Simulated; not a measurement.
# Simulated STM of Au(111)-(2x2)-Sb surface alloy, part 3 of 3

What would an STM show on Au(111)-(2x2)-Sb surface alloy at several biases?

Plane-wave DFT, LDA, built-in PAW (the session's first sound run).

So far, work function, upper face (eV): step 2 (relaxing the slab) 4.98; step 3 (band densities for the images) 4.99.

## 4. A changed input

Level of this step: plane-wave DFT, LDA, built-in PAW; Tersoff-Hamann images.

A run with a changed input: it repeats the earlier run that gave the images with kpoints.mp_grid.grid from [12, 12, 1] to [3, 3, 1]; its output block differs too.

The input, input.yaml:

```yaml
crystal:
  lattice:
    - [5.7699913345, 0.0, 0.0]
    - [2.8849956672, 4.9969590753, 0.0]
    - [0.0, 0.0, 24.4147672949]
  atoms:
    - { symbol: Au, position: [0.0, 0.0, 0.3481499495] }
    - { symbol: Au, position: [0.0, 0.5, 0.3481499495] }
    - { symbol: Au, position: [0.5, 0.0, 0.3481499495] }
    - { symbol: Au, position: [0.5, 0.5, 0.3481499495] }
    - { symbol: Au, position: [0.1666666667, 0.1666666667, 0.4446320936] }
    - { symbol: Au, position: [0.1666666667, 0.6666666667, 0.4446320936] }
    - { symbol: Au, position: [0.6666666667, 0.1666666667, 0.4446320936] }
    - { symbol: Au, position: [0.6666666667, 0.6666666667, 0.4446320936] }
    - { symbol: Au, position: [0.3350902015, 0.3350902015, 0.5393183356] }
    - { symbol: Au, position: [0.3350902015, 0.829819597, 0.5393183356] }
    - { symbol: Au, position: [0.829819597, 0.3350902015, 0.5393183356] }
    - { symbol: Au, position: [0.8333333333, 0.8333333333, 0.5387951872] }
    - { symbol: Au, position: [-0.0003726047, -0.0003726047, 0.6346609784] }
    - { symbol: Au, position: [-0.0003726047, 0.5007452094, 0.6346609784] }
    - { symbol: Au, position: [0.5007452094, -0.0003726047, 0.6346609784] }
    - { symbol: Sb, position: [0.5, 0.5, 0.6468422775] }
kpoints:
  mp_grid: { grid: [3, 3, 1] }
hamiltonian:
  xc: lda
scf:
  occupations: { method: fermi_dirac, width: 0.05 }
  convergence: { dr2_threshold: 1.0e-09 }
  n_extra_bands: 31
efield:
  axis: 3
  dipole_correction: true
  ramp_position: 0.97
  ramp_width: 0.06
output:
  band_densities: [{ e_range: [-0.7, 0] }, { e_range: [0, 0.7] }]
  write_potential: true
  write_density: true
  volumetric_format: npy
```

The run is started by

```sh
$ dft run input.yaml --threads 4 --pin off --max-ram 12288MiB --backend cpu --events-out ev --progress --plain --runs-dir out
```

Numbers of over 12 decimals in the logs are rounded to 6 here.

Output:

```text
[...]
Crystal: 16 atoms, lattice volume = 703.937 Å³
Basis set: ecut = 420 eV, 13821 PW (Γ)
Bands: 181, of which v1, the nominal top of the filled ones, is band 150 counted from 1 (149 counted from 0)
Symmetry: 6 space group operations
[...]
k-points: 3 of 9 (time reversal used)
[...]
SCF iter   1: F=—  HF=-199306.521976 eV  |F-HF|=—  |Δ(HF+E_count)|=         —  Δρ=5.92e-3  dr2=8.85e-1  ethr=1.77e-3  p=0.031 e·Å  D=7.93e-3 V/Å  ΔV_dip=-0.19 eV  dr2_dipole=6.94e-3  V_vac-E_F(+/−)=4.74/4.93 eV  ⟨swp⟩=8.3  Hψ=2422  notcnv=0  defer=37
[...]
SCF iter  16: F=-199306.415900 eV  HF=-199306.415900 eV  |F-HF|=5.82e-10  |Δ(HF+E_count)|=  1.16e-10  Δρ=1.91e-7  dr2=5.28e-10  ethr=1.00e-12  p=0.073 e·Å  D=1.87e-2 V/Å  ΔV_dip=-0.46 eV  dr2_dipole=1.64e-12  V_vac-E_F(+/−)=5.04/5.49 eV  ⟨swp⟩=19.0  Hψ=2467  notcnv=0
SCF 1 converged in 16 iterations: F = -199306.415900 eV  dr2 = 5.28e-10
[...]
SCF converged after 16 iterations
Free energy (F): -199306.415900 eV
[...]
Internal energy: -199306.303214 eV  (E = F + TS)
E sigma→0 (E₀):  -199306.359557 eV
Entropy (-TS):   -0.112686 eV (-7.043 meV/atom)
Fermi energy:    4.641520 eV
Dipole field:    D = 0.018673 V/Å  (p = 0.072643 e·Å, saw-weighted, corrected)
Work function:   Φ+ = 5.0353 eV   Φ− = 5.4912 eV
[...]
--- Band table (eV) ---
  k-point 0: bands = [... 146 lower, 3.3567, 3.9903, 4.5480, 4.7264, 4.7264, 5.4326, 5.4915, 5.4915, ... 27 higher]
  k-point 1: bands = [... 146 lower, 3.6754, 3.7310, 3.8563, 4.6139, 4.6314, 5.2078, 5.7030, 5.8061, ... 27 higher]
  k-point 2: bands = [... 146 lower, 2.9519, 3.4023, 3.4933, 4.5517, 5.2803, 5.4389, 5.7787, 6.4991, ... 27 higher]
--- Band densities, each state counted as filled ---
  window                                       electrons  max residual (eV)  cut levels
  e_range: [-0.7, 0]                            3.555556             2.7e-6           0
  e_range: [0, 0.7]                             2.222222             8.6e-5           0
```

It took 18 s on 4 threads of Arm Neoverse V2, shared host; peak memory 1.8 GiB.

```csv
quantity,this run,earlier run,difference
"work function, upper face (eV)",5.035,4.995,0.040
"work function, lower face (eV)",5.491,5.572,-0.081
dipole along the normal (e·Å),0.07264,0.09194,-0.019
decay constant at -0.7 V (Å⁻¹),1.239,1.275,-0.036
"corrugation at -0.7 V, setpoint from 3 Å (Å)",0.9372,0.6761,0.26
decay constant at +0.7 V (Å⁻¹),1.284,1.200,0.084
"corrugation at +0.7 V, setpoint from 3 Å (Å)",1.298,0.4363,0.86
```

What moves beyond 0.01 in its unit (for the dipole 0.5 % and 5e-5 e·Å, for corrugations under 0.1 Å a tenth of their size): corrugation at +0.7 V, setpoint from 3 Å (+0.862 Å), dipole along the normal (-0.0193 e·Å), corrugation at -0.7 V, setpoint from 3 Å (+0.261 Å), decay constant at +0.7 V (+0.084 Å⁻¹) and work function, lower face (-0.0806 eV), among others.

The change shows in the results, which are not taken further.

## 5. Varying the input

An input spoilt on purpose, to show how the run answers: it repeats the earlier run that gave the images with efield.ramp_position from 0.97 to 0.467, and scf.max_iter set to 100; its output block differs too.

input.yaml, as its differences from that of step 4:

```diff
@@ -23,3 +23,3 @@
 kpoints:
-  mp_grid: { grid: [3, 3, 1] }
+  mp_grid: { grid: [12, 12, 1] }
 hamiltonian:
@@ -30,2 +30,3 @@
   n_extra_bands: 31
+  max_iter: 100
 efield:
@@ -33,3 +34,3 @@
   dipole_correction: true
-  ramp_position: 0.97
+  ramp_position: 0.467
   ramp_width: 0.06
```

Output:

```text
scf.n_extra_bands = 31 over 150 filled bands (N_el = 300.0): the run solves 181 bands
Engine: dft, aarch64-unknown-linux-gnu
Pseudopotentials: kind: paw
Pseudopotential: Au, paw, valence charge 19, recommended cutoff 420 eV (normal), Au.paw
Pseudopotential: Sb, paw, valence charge 15, recommended cutoff 420 eV (normal), Sb.paw
Functional definition: SPW92
  exchange = slater_x
  correlation = pw_c
Crystal: 16 atoms, lattice volume = 703.937 Å³
Basis set: ecut = 420 eV, 13821 PW (Γ)
Bands: 181, of which v1, the nominal top of the filled ones, is band 150 counted from 1 (149 counted from 0)
Symmetry: 6 space group operations
Space group: P3m1 (ITA 156), of the structure as read, at distance tolerance 8.9e-5 Å
k-points: 19 of 144 (time reversal used)
Non-local potential: Au, projectors of the file, l = 0: 3, l = 1: 2, l = 2: 2, l = 3: 1
Non-local potential: Sb, projectors of the file, l = 0: 2, l = 1: 2, l = 2: 2, l = 3: 2
PAW form: soft (Blöchl's): semilocal exchange-correlation on the pseudo side does not see the compensation charge
PAW frozen core: Au, regenerated for the run's functional, and the local potential with it (the file was generated under x = pbe(κ = 0.804, μ = 0.219515), c = pbe(β = 0.066725))
PAW frozen core: Sb, regenerated for the run's functional, and the local potential with it (the file was generated under x = pbe(κ = 0.804, μ = 0.219515), c = pbe(β = 0.066725))
PAW one-centre angular grid: Au, 590 points (default); XC on 64 Gauss nodes
PAW one-centre angular grid: Sb, 590 points (default); XC on 64 Gauss nodes
Initial density: superposition of atomic densities (neutral atoms: chi_scale 0, normalization atom), corrected by the library's trained network
Initial wavefunctions: pseudopotential atomic-orbital guess
Functional: x = slater, c = lda
SCF iter   1: F=—  HF=-233818.449346 eV  |F-HF|=—  |Δ(HF+E_count)|=         —  Δρ=1.22e0  dr2=1.78e5  ethr=1.77e-3  p=-56.216 e·Å  D=-1.45e1 V/Å  ΔV_dip=352.81 eV  dr2_dipole=1.19e6  V_vac-E_F(+/−)=244.48/-70.35 eV  ⟨swp⟩=67.6  Hψ=95087  notcnv=18  defer=502
efield: sawtooth ramp at fractional position 0.4670 (set: `efield.ramp_position`, or a place that a band, a saddle search or an elastic batch's reference lends), width 0.0600; the density the first Hamiltonian is built on has a dipole p = -56.216 e·Å; the dipole correction subtracts the counter field D = -1.45e1 V/Å, which shifts the + side's vacuum level by +352.81 eV against the − side's; the planar-averaged density in the ramp window peaks in size at 2.4e0 e/Å³
preconditioner: auto → LDOS  [metal: Δε(μ)=0.029 eV  Ē_g=30.112 eV  σ=0.050 eV  W_gap=0.15  n_scr=150 (ndim 8)  ℏωp=14.7 eV  f_vac=0.565  D(μ)=9.23/eV (n_scr^D=52)  β→1.0]
SCF iter   2: F=—  HF=-2853766.022455 eV  |F-HF|=—  |Δ(HF+E_count)|=    2.62e6  Δρ=2.98e0  dr2=6.15e5  ethr=1.77e-3  p=2097.503 e·Å  D=5.39e2 V/Å  ΔV_dip=-13163.86 eV  dr2_dipole=3.41e6  V_vac-E_F(+/−)=-621.60/12393.94 eV  ⟨swp⟩=46.0  Hψ=217813  notcnv=2950  defer=489  recentre
SCF iter   3: F=—  HF=-951021.709577 eV  |F-HF|=—  |Δ(HF+E_count)|=    1.90e6  Δρ=1.54e0  dr2=2.58e5  ethr=1.77e-3  p=753.425 e·Å  D=1.94e2 V/Å  ΔV_dip=-4728.47 eV  dr2_dipole=1.87e6  V_vac-E_F(+/−)=-115.09/4598.26 eV  ⟨swp⟩=46.0  Hψ=154107  notcnv=2779  defer=579
SCF iter   4: F=—  HF=-535880.030070 eV  |F-HF|=—  |Δ(HF+E_count)|=    4.15e5  Δρ=1.24e0  dr2=2.27e5  ethr=1.77e-3  p=365.734 e·Å  D=9.40e1 V/Å  ΔV_dip=-2295.34 eV  dr2_dipole=1.40e6  V_vac-E_F(+/−)=-58.46/2246.18 eV  ⟨swp⟩=46.0  Hψ=115364  notcnv=1058  defer=550
WARN: SCF iteration 4: the Harris–Foulkes energy stands at -5.3588e5 eV, against -233818.4493 eV at iteration 1 (that of least residual so far), and has stood under the runaway watch's bar for 3 iterations running; the SCF is not ended for it (`scf.max_iter` in the input reference has the rule and what to try)
SCF iter   5: F=—  HF=-289307.413467 eV  |F-HF|=—  |Δ(HF+E_count)|=    2.47e5  Δρ=1.20e0  dr2=2.75e5  ethr=1.77e-3  p=104.582 e·Å  D=2.69e1 V/Å  ΔV_dip=-656.35 eV  dr2_dipole=9.97e5  V_vac-E_F(+/−)=-16.34/666.51 eV  ⟨swp⟩=46.0  Hψ=108165  notcnv=98  defer=536
SCF iter   6: F=—  HF=-244219.986379 eV  |F-HF|=—  |Δ(HF+E_count)|=    4.51e4  Δρ=1.15e0  dr2=2.82e5  ethr=1.77e-3  p=55.510 e·Å  D=1.43e1 V/Å  ΔV_dip=-348.38 eV  dr2_dipole=8.92e5  V_vac-E_F(+/−)=-3.49/368.41 eV  ⟨swp⟩=44.5  Hψ=65823  notcnv=26  defer=516
SCF iter   7: F=—  HF=-213775.628135 eV  |F-HF|=—  |Δ(HF+E_count)|=    3.04e4  Δρ=9.26e-1  dr2=2.21e5  ethr=1.77e-3  p=14.827 e·Å  D=3.81e0 V/Å  ΔV_dip=-93.05 eV  dr2_dipole=3.12e5  V_vac-E_F(+/−)=25.63/141.89 eV  ⟨swp⟩=46.0  Hψ=135241  notcnv=46  defer=498
SCF iter   8: F=—  HF=-293372.941726 eV  |F-HF|=—  |Δ(HF+E_count)|=    7.96e4  Δρ=1.26e0  dr2=2.61e5  ethr=1.77e-3  p=109.220 e·Å  D=2.81e1 V/Å  ΔV_dip=-685.46 eV  dr2_dipole=1.03e6  V_vac-E_F(+/−)=-26.00/682.78 eV  ⟨swp⟩=46.0  Hψ=117933  notcnv=117  defer=464  recentre
```

Wall time 10 min (4 threads); peak memory 3.3 GiB.

Residual by cycle:

cycle, log10 residual and a bar from the least value:
```
        1        5.3 
        2        5.8 ##############################
        3        5.4 #########
        4        5.4 ######
        5        5.4 ###########
        6        5.4 ###########
        7        5.3 #####
        8        5.4 #########
```

The run was cut off at its time limit.

After 8 cycles the residual stands at 2.6e5.

The fault put into the input: the ramp among the atoms.

## 6. Outcome

| Property | Result |
| --- | --- |
| work function | 4.99 eV |
| filled states, sample bias -0.2 V, setpoint the mean density at 3 Å | corrugation 0.99 Å, highest over Sb |
| filled states, sample bias -0.2 V, setpoint the mean density at 5 Å | corrugation 0.49 Å, highest over Sb |
| filled states, sample bias -0.7 V, setpoint the mean density at 3 Å | corrugation 0.68 Å, highest over Sb |
| filled states, sample bias -0.7 V, setpoint the mean density at 5 Å | corrugation 0.36 Å, highest over Sb |
| filled states, sample bias -1.5 V, setpoint the mean density at 3 Å | corrugation 0.51 Å, highest over Sb |
| filled states, sample bias -1.5 V, setpoint the mean density at 5 Å | corrugation 0.25 Å, highest over Sb |
| empty states, sample bias +0.2 V, setpoint the mean density at 3 Å | corrugation 0.24 Å, highest 1.6 Å off the nearest upper atom (Au) |
| empty states, sample bias +0.2 V, setpoint the mean density at 5 Å | corrugation 0.17 Å, highest over Sb |
| empty states, sample bias +0.7 V, setpoint the mean density at 3 Å | corrugation 0.44 Å, highest over Sb |
| empty states, sample bias +0.7 V, setpoint the mean density at 5 Å | corrugation 0.21 Å, highest over Sb |
| empty states, sample bias +1.5 V, setpoint the mean density at 3 Å | corrugation 0.59 Å, highest over Sb |
| empty states, sample bias +1.5 V, setpoint the mean density at 5 Å | corrugation 0.34 Å, highest over Sb |

The bright spots lie over Sb in the filled states and over a site between the upper atoms or, by bias and height, over Sb in the empty states, with corrugations from 0.17 to 0.99 Å. Between 3 and 5 Å the density falls as exp(−2κz) with κ from 1.13 to 1.29 Å⁻¹, so the current drops by a factor of 9.6 to 13 per ångström. The Tersoff-Hamann model takes an s-wave tip and leaves out forces between tip and sample. The in-plane cell was held at the value typed in, not relaxed. Spin-orbit coupling is left out, which matters for the bands of elements this heavy.

[Logs are printed without paths, hosts, clocks, repeated set-up lines and the standing remarks that a program may print on its own settings, such as how far it seeks lower states.]

[Hosts, paths, dates, database ids (printed as entryN), source tags and the programs' standing remarks are cut or masked in the printed files.]
